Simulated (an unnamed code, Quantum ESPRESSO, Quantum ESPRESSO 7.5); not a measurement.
# H-SiC-F chair, 1 layer: biaxial strain by an ASE script

Aim: band edges, gap and stiffness of H-SiC-F chair, 1 layer under biaxial strain.

Calculated with Quantum ESPRESSO 7.5; plane-wave DFT, PBE, GBRV ultrasoft pseudopotentials (geometry by the unnamed code with PAW datasets; geometry under PBE).

Most raw output is cut from this account.

**1. Starting point**

The cell holds 4 atoms: 1 F, 1 C, 1 Si and 1 H. Its edges and angles: a = 3.086 Å, b = 3.086 Å, c = 18.373 Å, α = 90.0°, β = 90.0°, γ = 120.0°. Vacuum lies along c.

This sheet is a model structure: its symmetry is held, and its stability is not tested here.

**2. Geometry from the unnamed code**

The geometry comes first, from a plane-wave PAW code, so that the later runs on this slab share one structure.

input.yaml

```yaml
crystal:
  lattice:
    - [3.0855, 0.0, 0.0]
    - [-1.54275, 2.6721213834, 0.0]
    - [0.0, 0.0, 18.3733333333]
  atoms:
    - { symbol: F, position: [0.6666666667, 0.3333333333, 0.4082002903] }
    - { symbol: C, position: [0.6666666667, 0.3333333333, 0.4805878084] }
    - { symbol: Si, position: [0.3333333333, 0.6666666667, 0.5145137881] }
    - { symbol: H, position: [0.3333333333, 0.6666666667, 0.5917997097] }
kpoints:
  mp_grid: { grid: [12, 12, 1] }
hamiltonian:
  xc: pbe
scf:
  occupations: { method: fermi_dirac, width: 0.05 }
  convergence: { dr2_threshold: 1.0e-08 }
efield:
  axis: 3
  dipole_correction: true
  ramp_position: 0.97
  ramp_width: 0.04
relax:
  f_tol: 0.01
  cell: { fix: [c, alpha, beta] }
output:
  write_potential: true
  write_density: true
  volumetric_format: npy
```

Command:

```bash
$ dft run input.yaml --threads 2 --pin off --max-ram 4096MiB --backend cpu --events-out ev --progress --plain --runs-dir out
```

Elapsed: 15 s, on 2 threads of Arm Neoverse V2, shared host; peak memory 0.38 GiB.

Step by step:

```
step  energy less that of the first step (eV)  largest force component (eV/Å)  pressure (GPa)  volume (Å³)
   1                                   0.0000                          3.6852            4.02       151.48
   2                                  -0.1955                          1.4909            1.53       154.64
   3                                  -0.2414                          0.4532            0.15       158.80
   4                                  -0.2449                          0.1118           -0.06       158.45
   5                                  -0.2453                          0.0251           -0.03       158.37
   6                                  -0.2454                          0.0012            0.00       158.25
  7*                                  -0.2541                          0.0014            0.09       158.25
   8                                  -0.2539                          0.0032            0.01       158.75
  9*                                  -0.2545                          0.0031            0.01       158.75
```

Relaxation steps marked * repeat the geometry before them on a plane-wave basis chosen anew for their cell, so energy and pressure can jump there.

```
cell as run  before  after  change
      a (Å)   3.086  3.159  +2.4 %
      b (Å)   3.086  3.159  +2.4 %
```

The atoms that moved most (Å, along periodic axes as changes of fractional coordinates times the final cell, across vacuum about the mean position):

```
atom     dx     dy      dz  length
  F1  0.000  0.000  -0.075   0.075
  H4  0.000  0.000   0.066   0.066
  C2  0.000  0.000   0.023   0.023
 Si3  0.000  0.000  -0.013   0.013
```

Read from the output:

```
free energy                                                      : -1709.7398 eV
Fermi energy                                                     : -2.178 eV
gap by band count                                                : 2.692 eV
symmetry operations                                              : 6
dipole along the normal                                          : 0.1129 e·Å
vacuum level at the upper face over a Fermi level inside the gap : 3.836 eV
vacuum level at the lower face over a Fermi level inside the gap : 6.200 eV
```

**3. The script**

Under ESM bc1 levels count from the vacuum, or from the mean of the two vacuum levels where the sheet has a dipole, so band edges at unlike strains can be compared.

Level of this step: plane-wave DFT, PBE, GBRV ultrasoft pseudopotentials (Quantum ESPRESSO 7.5).

run.py

```python
import json
import numpy as np
from ase import Atoms
from ase.calculators.espresso import Espresso, EspressoProfile

profile = EspressoProfile(command='mpirun -n 2 pw.x -nk 2', pseudo_dir='../pseudo')
pseudopotentials = {'C': 'c_pbe_v1.2.uspp.F.UPF', 'F': 'f_pbe_v1.4.uspp.F.UPF', 'H': 'h_pbe_v1.4.uspp.F.UPF', 'Si': 'si_pbe_v1.uspp.F.UPF'}
system = {'ecutwfc': 40, 'ecutrho': 200, 'occupations': 'smearing', 'smearing': 'fd', 'degauss': 0.002}


def calculator(name, kpts, **extra):
    data = dict(control=dict(tprnfor=True, verbosity='high', disk_io='none'),
                system=system | extra,
                electrons=dict(conv_thr=1e-09, mixing_beta=0.4, mixing_mode='plain',
                               electron_maxstep=100))
    return Espresso(profile=profile, directory=name, pseudopotentials=pseudopotentials, kpts=kpts, input_data=data)


def centre(atoms):
    z = atoms.positions[:, 2]
    atoms.positions[:, 2] -= (z.max() + z.min()) / 2  # ESM wants the slab about z = 0
    return atoms

sheet = Atoms(
    ['F', 'C', 'Si', 'H'],
    scaled_positions=[
        [0.6666666667, 0.3333333333, 0.4041150916],
        [0.6666666667, 0.3333333333, 0.4818273052],
        [0.3333333333, 0.6666666667, 0.5137865487],
        [0.3333333333, 0.6666666667, 0.5953726509]],
    cell=[
        [3.158590593583, 0.000000000000, 0.000000000000],
        [-1.579295296792, 2.735419694198, 0.000000000000],
        [0.000000000000, 0.000000000000, 18.373333333300]],
    pbc=True)

rows = []
for strain in [-0.03, -0.015, 0.0, 0.015, 0.03]:
    atoms = sheet.copy()
    atoms.set_cell(sheet.cell.array * [[1 + strain], [1 + strain], [1]], scale_atoms=True)
    atoms = centre(atoms)
    atoms.calc = calculator(f's{strain:+.3f}', (12, 12, 1), assume_isolated='esm', esm_bc='bc1', nbnd=12)
    energy = atoms.get_potential_energy()
    levels = np.array([atoms.calc.get_eigenvalues(kpt=i) for i in range(len(atoms.calc.get_ibz_k_points()))])
    top, bottom = levels[:, 7].max(), levels[:, 8].min()
    direct = (levels[:, 8] - levels[:, 7]).min()
    rows.append([strain, energy, top, bottom, direct])
    print(f'strain {strain:+.3f}: E = {energy:.5f} eV, valence top {top:.3f}, conduction bottom {bottom:.3f}, '
          f'gap {bottom - top:.3f}, least direct gap {direct:.3f} eV')

x, energy, top, bottom, direct = np.array(rows).T
area = np.linalg.norm(np.cross(*sheet.cell[:2]))
stiffness = np.polyfit(x, energy, 2)[0] / area * 16.0218  # C11 + C12, heights clamped
print(f'valence and conduction edges move by {np.polyfit(x, top, 1)[0]:.2f} and {np.polyfit(x, bottom, 1)[0]:.2f} eV per unit biaxial strain')
print(f'C11 + C12 with clamped heights: {stiffness:.1f} N/m')
json.dump(dict(rows=rows, stiffness=stiffness), open('result.json', 'w'))
```

Command:

```bash
$ OMP_NUM_THREADS=1 python run.py
```

Numbers from this step:

* biaxial stiffness: 144.8 N/m

The band edge from the vacuum level by biaxial strain:

```
biaxial strain (%)  valence top (eV)  conduction bottom (eV)
             -3.00             -6.40                   -3.77
             -1.50             -6.42                   -3.74
              0.00             -6.43                   -3.74
              1.50             -6.43                   -3.75
              3.00             -6.43                   -3.79
```

The gap by biaxial strain:

```
biaxial strain (%)  on the mesh (eV)  least direct (eV)
             -3.00              2.64               2.64
             -1.50              2.68               2.68
              0.00              2.69               2.69
              1.50              2.68               2.68
              3.00              2.64               2.64
```

Table of energy over the lowest by biaxial strain:

```
biaxial strain (%)  energy over the lowest (meV)
             -3.00                          76.1
             -1.50                          18.1
              0.00                             0
              1.50                          16.8
              3.00                          64.4
```

**4. The script: LDA, GBRV ultrasoft**

Level of this step: plane-wave DFT, LDA, GBRV ultrasoft pseudopotentials (Quantum ESPRESSO 7.5).

run.py is the input of step 3 with these lines changed:

```diff
@@ -6,3 +6,3 @@
 profile = EspressoProfile(command='mpirun -n 2 pw.x -nk 2', pseudo_dir='../pseudo')
-pseudopotentials = {'C': 'c_pbe_v1.2.uspp.F.UPF', 'F': 'f_pbe_v1.4.uspp.F.UPF', 'H': 'h_pbe_v1.4.uspp.F.UPF', 'Si': 'si_pbe_v1.uspp.F.UPF'}
+pseudopotentials = {'C': 'c_lda_v1.2.uspp.F.UPF', 'F': 'f_lda_v1.4.uspp.F.UPF', 'H': 'h_lda_v1.4.uspp.F.UPF', 'Si': 'si_lda_v1.uspp.F.UPF'}
 system = {'ecutwfc': 40, 'ecutrho': 200, 'occupations': 'smearing', 'smearing': 'fd', 'degauss': 0.002}
```

Command:

```bash
$ OMP_NUM_THREADS=1 python run.py
```

This step gave:

| Item | Value |
| --- | --- |
| biaxial stiffness | 136.4 N/m |

Band edge from the vacuum level against biaxial strain:

```
biaxial strain (%)  valence top (eV)  conduction bottom (eV)
             -3.00             -6.61                   -4.11
             -1.50             -6.63                   -4.09
              0.00             -6.63                   -4.08
              1.50             -6.63                   -4.10
              3.00             -6.63                   -4.13
```

The gap by biaxial strain:

```
biaxial strain (%)  on the mesh (eV)  least direct (eV)
             -3.00              2.50               2.50
             -1.50              2.54               2.54
              0.00              2.55               2.55
              1.50              2.54               2.54
              3.00              2.50               2.50
```

Energy over the lowest against biaxial strain:

```
biaxial strain (%)  energy over the lowest (meV)
             -3.00                          15.3
             -1.50                             0
              0.00                          22.3
              1.50                          77.6
              3.00                           162
```

**5. The arithmetic**

Under equal strain ε in the plane, E = A (C11 + C12) ε². From the points at ±1.5 %: d²E/dε² = (18.14 + 16.85 − 2 × 0.00) meV / 0.015² = 156 eV, and 156/(2 × 8.640 Å²) × 16.02 = 144 N/m.

**6. What came out**

```
C11 + C12, heights clamped, PBE, GBRV ultrasoft                                         : 145 N/m
gap on the mesh at zero strain, PBE, GBRV ultrasoft                                     : 2.69 eV
valence top below the mean of the two vacuum levels at zero strain, PBE, GBRV ultrasoft : 6.43 eV
shift of the valence top per unit biaxial strain, PBE, GBRV ultrasoft                   : -0.3 eV
shift of the conduction bottom per unit biaxial strain, PBE, GBRV ultrasoft             : -0.3 eV
C11 + C12, heights clamped, LDA, GBRV ultrasoft                                         : 136 N/m
gap on the mesh at zero strain, LDA, GBRV ultrasoft                                     : 2.55 eV
valence top below the mean of the two vacuum levels at zero strain, LDA, GBRV ultrasoft : 6.63 eV
shift of the valence top per unit biaxial strain, LDA, GBRV ultrasoft                   : -0.3 eV
shift of the conduction bottom per unit biaxial strain, LDA, GBRV ultrasoft             : -0.3 eV
```

In words: The sheet's biaxial stiffness comes to 145 N/m and its gap at zero strain to 2.69 eV (PBE, GBRV ultrasoft). From −3 % to +3 % the gap on the mesh goes from 2.64 to 2.64 eV, through a peak of 2.69 eV; it is direct at every strain. Heights are clamped under strain, which makes a sheet with several atomic planes too stiff. Zero strain is the PBE cell; under LDA the energy is lowest near -1.7 %, so its stiffness is taken away from its own minimum. Semilocal gaps are too small. The sheet carries a dipole, so the two faces have unlike vacuum levels and the zero lies between them.

[Logs are printed without paths, hosts, clocks, repeated set-up lines and the standing remarks that a program may print on its own settings, such as how far it seeks lower states.]

[Hosts, paths, dates, database ids (printed as entryN), source tags and the programs' standing remarks are cut or masked in the printed files.]

[Maps of the electrostatic potential energy from the unnamed code leave out the sawtooth potential of an applied field or a dipole correction, so their vacuum need not be flat; planar profiles and work functions include it.]
